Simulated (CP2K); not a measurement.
# Core excitations of methylpyrazine

Wanted: line positions and strengths at the C K edge of methylpyrazine.

Method: linear-response TDDFT with core-valence separation, all-electron GAPW, in CP2K 2026.2.

### Step 1. The structure

Bond lengths: C1–C2 1.496 Å, C2–C3 1.392 Å, C3–N4 1.354 Å, N4–C5 1.351 Å, C5–C6 1.384 Å, C2–N7 1.356 Å, C6–N7 1.353 Å, C1–H8 1.094 Å, C1–H9 1.094 Å, C1–H10 1.095 Å, C3–H11 1.085 Å, C5–H12 1.084 Å, C6–H13 1.084 Å. Angles: C1–C2–C3 120.6°, C1–C2–N7 118.0°, C3–C2–N7 121.3°, C2–C1–H8 110.2°, C2–C1–H9 110.2°, C2–C1–H10 110.8°, H8–C1–H9 109.2°, H8–C1–H10 108.1°, H9–C1–H10 108.1°, C2–C3–N4 123.0°, C2–C3–H11 121.6°, N4–C3–H11 115.4°, C3–N4–C5 115.1°, N4–C5–C6 122.4°.

### Step 2. Relaxing the start structure

The start structure is a rough guess, built from the bonding pattern.

run.inp

```
&GLOBAL
  PROJECT mol
  RUN_TYPE GEO_OPT
  PRINT_LEVEL LOW
  PREFERRED_DIAG_LIBRARY SCALAPACK
&END GLOBAL
&MOTION
  &GEO_OPT
    OPTIMIZER BFGS
    MAX_ITER 60
    MAX_FORCE 6.0E-4
    MAX_DR 6.0E-3
    RMS_DR 3.0E-3
  &END GEO_OPT
&END MOTION
&FORCE_EVAL
  &DFT
    BASIS_SET_FILE_NAME BASIS_MOLOPT_UZH
    POTENTIAL_FILE_NAME POTENTIAL_UZH
    CHARGE 0
    &MGRID
      CUTOFF 320
      REL_CUTOFF 40
    &END MGRID
    &SCF
      EPS_SCF 1.0E-6
      MAX_SCF 60
    &END SCF
    &XC
      &XC_FUNCTIONAL PBE
      &END XC_FUNCTIONAL
    &END XC
  &END DFT
  &SUBSYS
    &CELL
      ABC 13 13 13
      PERIODIC XYZ
    &END CELL
    &TOPOLOGY
      &CENTER_COORDINATES
      &END CENTER_COORDINATES
    &END TOPOLOGY
    &COORD
      C     1.988000   -0.511200   -0.245200
      C     0.545400   -0.153000   -0.078500
      C     0.163900    0.871900    0.782100
      N    -1.127100    1.235100    0.968800
      C    -2.030800    0.527900    0.255400
      C    -1.662100   -0.493100   -0.603000
      N    -0.372000   -0.855300   -0.788900
      H     2.413400   -0.825400    0.712900
      H     2.550300    0.348000   -0.623800
      H     2.105000   -1.335200   -0.956500
      H     0.893800    1.436500    1.352500
      H    -3.069200    0.805700    0.393000
      H    -2.398600   -1.051700   -1.168800
    &END COORD
    &KIND C
      BASIS_SET TZV2P-MOLOPT-PBE-GTH-q4
      POTENTIAL GTH-PBE-q4
    &END KIND
    &KIND N
      BASIS_SET TZV2P-MOLOPT-PBE-GTH-q5
      POTENTIAL GTH-PBE-q5
    &END KIND
    &KIND H
      BASIS_SET TZV2P-MOLOPT-PBE-GTH-q1
      POTENTIAL GTH-PBE-q1
    &END KIND
  &END SUBSYS
&END FORCE_EVAL
```

Command:

```
$ OMP_NUM_THREADS=2 cp2k.psmp -i run.inp -o run.out
```

Numbers of over 12 decimals in the logs are rounded to 6 here.

Output:

```text
 [... set-up and first SCF ...]
    17 DIIS/Diag.  0.78E-06    1.4     0.00000064       -51.8780440429  4.62E-13
  *** SCF run converged in    17 steps ***
  Electronic density on regular grids:        -36.0000000000        0.0000000000
  Core density on regular grids:               35.9999999975       -0.0000000025
  Total charge density on r-space grids:       -0.0000000025
  Total charge density g-space grids:          -0.0000000025
  Overlap energy of the core charge distribution:               2.75348e-06
[...]
Total charge density on r-space grids:       -0.0000000022
  Total charge density g-space grids:          -0.0000000022
  Overlap energy of the core charge distribution:               2.34368e-06
  Self energy of the core charge distribution:               -124.791425
  Core Hamiltonian energy:                                     38.335107
  Hartree energy:                                              50.438805
  Exchange-correlation energy:                                -15.861714
  Total energy:                                               -51.879225
 ENERGY| Total FORCE_EVAL ( QS ) energy [hartree]            -51.879225
```

Elapsed: 5 min, on 2 threads of Arm Neoverse V1, shared host; peak memory 1.2 GiB; 8.5 min of CPU time.

The optimisation converged. Bond lengths (Å): C1–C2 1.504, C2–C3 1.409, C2–N7 1.347, C3–N4 1.340, N4–C5 1.346, C5–C6 1.396, C6–N7 1.345, C–H 1.092 to 1.100.

### Step 3. C K edge, PBEh(45%), aug-cc-pVDZ

One atom of each bonding pattern is excited: C1 (bonded to C and 3 H), C2 (bonded to 2 C and N), C3 (bonded to C, N and H), C5 (bonded to C, N and H) and C6 (bonded to C, N and H).

run.inp

```
&GLOBAL
  PROJECT mol
  RUN_TYPE ENERGY
  PRINT_LEVEL LOW
  PREFERRED_DIAG_LIBRARY SCALAPACK
&END GLOBAL
&FORCE_EVAL
  &DFT
    BASIS_SET_FILE_NAME EMSL_BASIS_SETS
    POTENTIAL_FILE_NAME POTENTIAL
    AUTO_BASIS RI_XAS MEDIUM
    CHARGE 0
    &MGRID
      CUTOFF 300
      REL_CUTOFF 50
      NGRIDS 5
    &END MGRID
    &QS
      METHOD GAPW
    &END QS
    &POISSON
      PERIODIC NONE
      PSOLVER WAVELET
    &END POISSON
    &SCF
      SCF_GUESS ATOMIC
      EPS_SCF 1.0E-07
      MAX_SCF 60
    &END SCF
    &XC
      &XC_FUNCTIONAL
        &HYB_GGA_XC_PBEH
          _BETA 0.45
        &END HYB_GGA_XC_PBEH
      &END XC_FUNCTIONAL
      &HF
        FRACTION 0.45
        &MEMORY
          MAX_MEMORY 4800
        &END MEMORY
      &END HF
    &END XC
    &XAS_TDP
      &DONOR_STATES
        DEFINE_EXCITED BY_INDEX
        ATOM_LIST 1 2 3 5 6
        STATE_TYPES 1s 1s 1s 1s 1s
        N_SEARCH 7
        LOCALIZE
      &END DONOR_STATES
      TAMM_DANCOFF T
      N_EXCITED 30
      GRID C 150 200
      &KERNEL
        RI_REGION 3
        &XC_FUNCTIONAL
          &HYB_GGA_XC_PBEH
            _BETA 0.45
          &END HYB_GGA_XC_PBEH
        &END XC_FUNCTIONAL
        &EXACT_EXCHANGE
          FRACTION 0.45
        &END EXACT_EXCHANGE
      &END KERNEL
    &END XAS_TDP
    &LOCALIZE
    &END LOCALIZE
  &END DFT
  &SUBSYS
    &CELL
      ABC 14 14 14
      PERIODIC NONE
    &END CELL
    &TOPOLOGY
      &CENTER_COORDINATES
      &END CENTER_COORDINATES
    &END TOPOLOGY
    &COORD
      C     2.001406   -0.489012   -0.251422
      C     0.548146   -0.144367   -0.077426
      C     0.129878    0.868928    0.808110
      N    -1.154330    1.205199    0.988423
      C    -2.043777    0.503820    0.261050
      C    -1.644265   -0.502215   -0.620082
      N    -0.353755   -0.838143   -0.798704
      H     2.454322   -0.793455    0.703126
      H     2.572685    0.375048   -0.620385
      H     2.101830   -1.310698   -0.968567
      H     0.866395    1.428779    1.391597
      H    -3.098541    0.756478    0.388653
      H    -2.379994   -1.060361   -1.204373
    &END COORD
    &KIND C
      BASIS_SET aug-cc-pVDZ
      POTENTIAL ALL
    &END KIND
    &KIND N
      BASIS_SET aug-cc-pVDZ
      POTENTIAL ALL
    &END KIND
    &KIND H
      BASIS_SET aug-cc-pVDZ
      POTENTIAL ALL
    &END KIND
  &END SUBSYS
&END FORCE_EVAL
```

Output:

```text
[banner, memory and clock lines left out]
 [... set-up lines ...]
 [... banner ...]
 TOTAL NUMBERS AND MAXIMUM NUMBERS
  Total number of            - Atomic kinds:                                   3
                             - Atoms:                                         13
                             - Shell sets:                                    86
                             - Shells:                                        93
                             - Primitive Cartesian functions:                161
                             - Cartesian basis functions:                    229
                             - Spherical basis functions:                    215
  Maximum angular momentum of the orbital basis functions:                     2
 SCF PARAMETERS         Density guess:                                    ATOMIC
                        max_scf:                                              60
                        max_scf_history:                                       0
                        max_diis:                                              4
                        eps_scf:                                        1.00E-07
                        eps_scf_history:                                0.00E+00
                        eps_diis:                                       1.00E-01
                        eps_eigval:                                     1.00E-05
                        level_shift [a.u.]:                             0.000000
                        Mixing method:                           DIRECT_P_MIXING
                        No outer SCF
 Extrapolation method: initial_guess
 Number of electrons:                                                         50
 Number of occupied orbitals:                                                 25
 Number of molecular orbitals:                                                25
 Number of orbital functions:                                                215
 Number of independent orbital functions:                                    215
 SCF WAVEFUNCTION OPTIMIZATION
  Step     Update method      Time    Convergence         Total energy    Change
     1 P_Mix/Diag. 0.40E+00   24.0     0.98740885      -305.4794059261 -3.05E+02
     2 P_Mix/Diag. 0.40E+00    4.7     0.42084015      -304.3608144384  1.12E+00
     3 P_Mix/Diag. 0.40E+00    4.6     0.24122656      -303.8533481183  5.07E-01
     4 P_Mix/Diag. 0.40E+00    4.5     0.13564042      -303.6111358525  2.42E-01
     5 P_Mix/Diag. 0.40E+00    4.6     0.07478698      -303.4889801769  1.22E-01
     6 DIIS/Diag.  0.39E-02    4.6     0.08540230      -303.4242916342  6.47E-02
     7 DIIS/Diag.  0.68E-03    4.5     0.00124017      -303.3400925819  8.42E-02
     8 DIIS/Diag.  0.25E-03    4.5     0.00054369      -303.3400948037 -2.22E-06
     9 DIIS/Diag.  0.22E-03    4.5     0.00046433      -303.3400951590 -3.55E-07
    10 DIIS/Diag.  0.54E-04    4.5     0.00004382      -303.3400952864 -1.27E-07
    11 DIIS/Diag.  0.14E-04    4.6     0.00002004      -303.3400952928 -6.34E-09
    12 DIIS/Diag.  0.10E-04    4.5     0.00000625      -303.3400952931 -3.57E-10
    13 DIIS/Diag.  0.31E-05    4.5     0.00000149      -303.3400952932 -6.00E-11
    14 DIIS/Diag.  0.82E-06    4.5     0.00000100      -303.3400952932 -1.76E-11
    15 DIIS/Diag.  0.42E-06    4.5     0.00000041      -303.3400952932 -7.96E-13
    16 DIIS/Diag.  0.15E-06    4.6     0.00000019      -303.3400952932 -2.27E-13
    17 DIIS/Diag.  0.90E-07    4.6     0.00000006      -303.3400952932 -3.41E-13
  *** SCF run converged in    17 steps ***
  Electronic density on regular grids:        -36.9317470784       13.0682529216
  Core density on regular grids:               50.0000000000       -0.0000000000
  Hard and soft densities (Lebedev):         -262.9046802537     -249.8364269747
  Total Rho_soft + Rho1_hard - Rho1_soft      -50.0000003573
  Total charge density (r-space):              -0.0000003573
  Total Rho_soft + Rho0_soft (g-space):        -0.0000004267
  Overlap energy of the core charge distribution:               8.17745e-06
  Self energy of the core charge distribution:               -249.625730
  Core Hamiltonian energy:                                    -48.719746
  Hartree energy:                                              95.965330
  Exchange-correlation energy:                                 -9.722172
  Hartree-Fock Exchange energy:                               -18.539434
  GAPW| Exc from hard and soft atomic rho1:                   -14.535771
  GAPW| local Eh = 1 center integrals:                        -58.162579
  Total energy:                                              -303.340095
  !===========================================================================!
  !                              XAS TDP                                      !
  !    Starting TDDFPT driven X-rays absorption spectroscopy calculations     !
  !===========================================================================!
  # Create and initialize the XAS_TDP environment
 LOCALIZE| The spread relative to a set of orbitals is computed
 LOCALIZE| Orbitals to be localized: Those with index between          1 and        7
 LOCALIZE| Spread defined by the Berry phase operator
 LOCALIZE| Optimal unitary transformation generated by Jacobi algorithm
[...]
[... set-up lines ...]
  XAS_TDP| Exact Exchange Kernel: Yes
  EXACT_EXCHANGE| Scale: 0.450
  EXACT_EXCHANGE| Potential : Coulomb
  EXACT_EXCHANGE| EPS_SCREENING: 1.0E-08
  XAS_TDP| Overlap matrix occupation:  1.00
  # Localizing core orbitals for better identification
    Spread Functional     sum_in -w_i ln(|z_in|^2)    sum_in w_i(1-|z_in|^2)
                          sum_in w_i(1-|z_in|^2)/n
    Initial Spread (Berry) :                 0.9220652169        0.9205240994
                                             0.1315034428
    Localization by iterative Jacobi rotation
    Localization  for spin   1 converged in      2 iterations
    Spread Functional     sum_in -w_i ln(|z_in|^2)    sum_in w_i(1-|z_in|^2)
                          sum_in w_i(1-|z_in|^2)/n
    Total Spread (Berry) :                   0.6339804087        0.6334307512
                                             0.0904901073
  # Diagonalize localized MOs wrt the KS matrix in the subspace of each excited
    atom for better donor state identification.
  # Assign the relevant subset of the    7  lowest energy MOs to excited atoms
                    Associated    Associated        Distance to   MO spread (Ang^2)
  Spin  MO index    atom index     atom kind    MO center (Ang)   -w_i ln(|z_ij|^2)
     1         3             2             C          5.669E-05           2.756E-02
     1         4             6             C          6.467E-05           2.757E-02
     1         5             3             C          6.182E-05           2.757E-02
     1         6             5             C          6.481E-05           2.757E-02
     1         7             1             C          1.318E-05           2.757E-02
  # Integrating the xc kernel on the atomic grids ...
      Excited atom, natoms in RI_REGION:
                 1                    8
                 2                   11
                 3                   10
                 5                    8
                 6                    8
  # Computing the RI 3-center Coulomb integrals ...
  # Computing the RI 3-center Exchange integrals for batch    1(/   3) of 2 atoms of kind: C
  # Start of calculations for donor state of type 1s for atom   3 of kind C
    The following localized MO(s) have been associated with the donor state(s)
    based on the overlap with the components of a minimal STO basis:
                                             Spin   MO index     overlap(sum)
                                                1          5          0.98738
    The next best overlap for spin 1 is 0.00000 for MO with index    1
    Mulliken population analysis retricted to the associated MO(s) yields:
                                                  Spin  MO index     charge
                                                     1         5      0.987
    Calculations done:
    First singlet XAS excitation energy (eV):                281.523998
  # Start of calculations for donor state of type 1s for atom   5 of kind C
    The following localized MO(s) have been associated with the donor state(s)
    based on the overlap with the components of a minimal STO basis:
                                             Spin   MO index     overlap(sum)
                                                1          6          0.99124
    The next best overlap for spin 1 is 0.00000 for MO with index    1
    Mulliken population analysis retricted to the associated MO(s) yields:
                                                  Spin  MO index     charge
                                                     1         6      0.991
    Calculations done:
    First singlet XAS excitation energy (eV):                281.692952
  # Computing the RI 3-center Exchange integrals for batch    2(/   3) of 1 atoms of kind: C
  # Start of calculations for donor state of type 1s for atom   6 of kind C
    The following localized MO(s) have been associated with the donor state(s)
    based on the overlap with the components of a minimal STO basis:
                                             Spin   MO index     overlap(sum)
                                                1          4          0.99066
    The next best overlap for spin 1 is 0.00000 for MO with index    1
    Mulliken population analysis retricted to the associated MO(s) yields:
                                                  Spin  MO index     charge
                                                     1         4      0.990
    Calculations done:
    First singlet XAS excitation energy (eV):                281.596184
  # Computing the RI 3-center Exchange integrals for batch    3(/   3) of 2 atoms of kind: C
  # Start of calculations for donor state of type 1s for atom   1 of kind C
    The following localized MO(s) have been associated with the donor state(s)
    based on the overlap with the components of a minimal STO basis:
                                             Spin   MO index     overlap(sum)
                                                1          7          0.98925
    The next best overlap for spin 1 is 0.00000 for MO with index    1
    Mulliken population analysis retricted to the associated MO(s) yields:
                                                  Spin  MO index     charge
                                                     1         7      0.989
    Calculations done:
    First singlet XAS excitation energy (eV):                282.898792
  # Start of calculations for donor state of type 1s for atom   2 of kind C
    The following localized MO(s) have been associated with the donor state(s)
    based on the overlap with the components of a minimal STO basis:
                                             Spin   MO index     overlap(sum)
                                                1          3          0.99021
    The next best overlap for spin 1 is 0.00000 for MO with index    1
    Mulliken population analysis retricted to the associated MO(s) yields:
                                                  Spin  MO index     charge
                                                     1         3      0.990
    Calculations done:
    First singlet XAS excitation energy (eV):                281.854646
  !===========================================================================!
  !     End of TDDFPT driven X-rays absorption spectroscopy calculations      !
  !===========================================================================!
 ENERGY| Total FORCE_EVAL ( QS ) energy [hartree]           -303.340095
```

Run time: 2.1 min. Hardware: 2 threads; peak memory 2.6 GiB; 3.7 min of CPU time.

215 basis functions. The leading line of an atom is its first one with 35 % of the strongest within 2.5 eV of its lowest line over the strength cut. The first lines with a strength over 0.0015, states within 0.01 eV together:

| atom | energy (eV) | states | strength, one atom |
| --- | --- | --- | --- |
| C1 (bonded to C and 3 H) | 283.38 | 1 | 0.0033 |
|  | 283.93 | 1 | 0.0066 |
|  | 284.85 | 1 | 0.0195 |
|  | 284.93 | 1 | 0.0182 |
|  | 285.60 | 1 | 0.0045 |
|  | 286.16 | 1 | 0.0016 |
|  | 286.38 | 1 | 0.0053 |
| C2 (bonded to 2 C and N) | 281.86 | 1 | 0.0561 |
|  | 283.60 | 1 | 0.0029 |
|  | 286.81 | 1 | 0.0018 |
|  | 287.22 | 1 | 0.0026 |
|  | 287.36 | 1 | 0.0038 |
|  | 288.11 | 1 | 0.0033 |
|  | 288.15 | 1 | 0.0020 |
| C3 (bonded to C, N and H) | 281.52 | 1 | 0.0497 |
|  | 283.45 | 1 | 0.0038 |
|  | 285.32 | 1 | 0.0115 |
|  | 286.27 | 1 | 0.0058 |
|  | 286.61 | 1 | 0.0027 |
|  | 287.69 | 1 | 0.0020 |
|  | 287.76 | 1 | 0.0032 |
| C5 (bonded to C, N and H) | 281.69 | 1 | 0.0515 |
|  | 283.22 | 1 | 0.0034 |
|  | 285.24 | 1 | 0.0119 |
|  | 286.22 | 1 | 0.0023 |
|  | 286.82 | 1 | 0.0017 |
|  | 286.87 | 1 | 0.0018 |
|  | 287.21 | 1 | 0.0049 |
| C6 (bonded to C, N and H) | 281.60 | 1 | 0.0524 |
|  | 283.45 | 1 | 0.0032 |
|  | 285.30 | 1 | 0.0124 |
|  | 286.25 | 1 | 0.0023 |
|  | 286.77 | 1 | 0.0046 |
|  | 287.82 | 1 | 0.0079 |
|  | 288.03 | 1 | 0.0026 |

On this uncorrected scale the thresholds (GW2X ionisation energy less its shift, from the run below) lie at C1 286.0, C2 287.6, C3 287.2, C5 287.2 and C6 287.3 eV; lines above them are discretised continuum.

Broadened with Gaussians of full width 0.5 eV, alike atoms added (oscillator strength per eV; rows of zeros left out):

| E (eV) | sum | C1 | C2 | C3 |
| --- | --- | --- | --- | --- |
| 281.00 | 0.007 | 0.000 | 0.000 | 0.005 |
| 281.25 | 0.080 | 0.000 | 0.002 | 0.041 |
| 281.50 | 0.271 | 0.000 | 0.026 | 0.092 |
| 281.75 | 0.314 | 0.000 | 0.093 | 0.053 |
| 282.00 | 0.142 | 0.000 | 0.083 | 0.008 |
| 282.25 | 0.023 | 0.000 | 0.019 | 0.000 |
| 282.50 | 0.001 | 0.000 | 0.001 | 0.000 |
| 282.75 | 0.001 | 0.000 | 0.000 | 0.000 |
| 283.00 | 0.006 | 0.001 | 0.000 | 0.001 |
| 283.25 | 0.021 | 0.005 | 0.001 | 0.005 |
| 283.50 | 0.027 | 0.007 | 0.005 | 0.007 |
| 283.75 | 0.019 | 0.010 | 0.004 | 0.003 |
| 284.00 | 0.013 | 0.012 | 0.001 | 0.000 |
| 284.25 | 0.005 | 0.005 | 0.000 | 0.000 |
| 284.50 | 0.015 | 0.015 | 0.000 | 0.000 |
| 284.75 | 0.060 | 0.057 | 0.000 | 0.001 |
| 285.00 | 0.089 | 0.062 | 0.000 | 0.007 |
| 285.25 | 0.086 | 0.021 | 0.000 | 0.020 |
| 285.50 | 0.051 | 0.010 | 0.000 | 0.015 |
| 285.75 | 0.016 | 0.008 | 0.000 | 0.004 |
| 286.00 | 0.017 | 0.006 | 0.000 | 0.005 |
| 286.25 | 0.039 | 0.015 | 0.000 | 0.013 |
| 286.50 | 0.048 | 0.021 | 0.002 | 0.012 |
| 286.75 | 0.057 | 0.023 | 0.006 | 0.008 |
| 287.00 | 0.078 | 0.042 | 0.008 | 0.005 |
| 287.25 | 0.086 | 0.051 | 0.012 | 0.004 |
| 287.50 | 0.073 | 0.039 | 0.008 | 0.007 |
| 287.75 | 0.075 | 0.022 | 0.004 | 0.016 |
| 288.00 | 0.082 | 0.012 | 0.010 | 0.029 |
| 288.25 | 0.082 | 0.017 | 0.016 | 0.030 |
| 288.50 | 0.082 | 0.019 | 0.025 | 0.011 |
| 288.75 | 0.074 | 0.017 | 0.030 | 0.005 |
| 289.00 | 0.057 | 0.018 | 0.019 | 0.005 |
| 289.25 | 0.044 | 0.015 | 0.011 | 0.003 |
| 289.50 | 0.050 | 0.014 | 0.012 | 0.004 |

(Continued in part 2 of 3.)

[Banner, clock and machine lines of the logs are left out without a mark of their own.]

[Logs are printed without paths, hosts, clocks, repeated set-up lines and the standing remarks that a program may print on its own settings, such as how far it seeks lower states.]

[Hosts, paths, dates, database ids (printed as entryN), source tags and the programs' standing remarks are cut or masked in the printed files.]
